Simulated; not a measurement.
Entries from a set of simulations; values are calculated unless marked as measured.

### Li3Cr: relaxing a made-up structure

It takes space group Pm-3m (No. 221, cubic). The conventional cell has a = 4.153 Å, b = 4.153 Å, c = 4.153 Å, α = 90.00°, β = 90.00°, γ = 90.00°. Nearest to Cr lie 12 Li at 2.94 Å. Nearest to Li lie 8 Li at 2.94 Å and 4 Cr at 2.94 Å. Farther neighbours are not listed.

```xyz
4
Lattice="4.1526 0.0000 0.0000 0.0000 4.1526 0.0000 0.0000 0.0000 4.1526" Properties=species:S:1:pos:R:3 pbc="T T T"
Cr    0.0000    0.0000    0.0000
Li    2.0763    2.0763    0.0000
Li    2.0763    0.0000    2.0763
Li    0.0000    2.0763    2.0763
```

```yaml
method: DFT, PBEsol, plane-wave PAW, files of the set soft_1, scalar-relativistic, ferromagnetic start, cell and ions relaxed at zero pressure; PAW set soft_1 (and 1 further level or step)
program: unnamed code
settings_of_one_run: cutoff 420 eV, 7×7×7 k-mesh, Fermi-Dirac occupations, smearing width 0.05 eV, collinear spin, PAW set soft 1, starting moments 3 0 0 0 μB
cost: 2 runs, 16 s in all on 4 threads of Intel Xeon Platinum 8259CL at 2.50GHz (Skylake/Cascade Lake), shared host (the runs of this entry)
notes: The run is spin-polarised, with a total moment of 4.92 μB a cell (absolute 5.17). Bands cross the Fermi level, so it is a metal or semimetal at this level.
space_group_relaxed: Pm-3m
conventional_cell: a = 4.153, b = 4.153, c = 4.153 Å; α = 90.0°, β = 90.0°, γ = 90.0°
volume_per_atom: 17.90 Å³ (guess 15.20)
total_moment: 4.92 μB in the cell of 4 atoms
```

Li3Cr relaxes to Pm-3m with a = 4.153, b = 4.153 and c = 4.153 Å. The guessed volume was 15 % too small.

[Logs are printed without paths, hosts, clocks, repeated set-up lines and the standing remarks that a program may print on its own settings, such as how far it seeks lower states.]

[Hosts, paths, dates, database ids (printed as entryN), source tags and the programs' standing remarks are cut or masked in the printed files.]
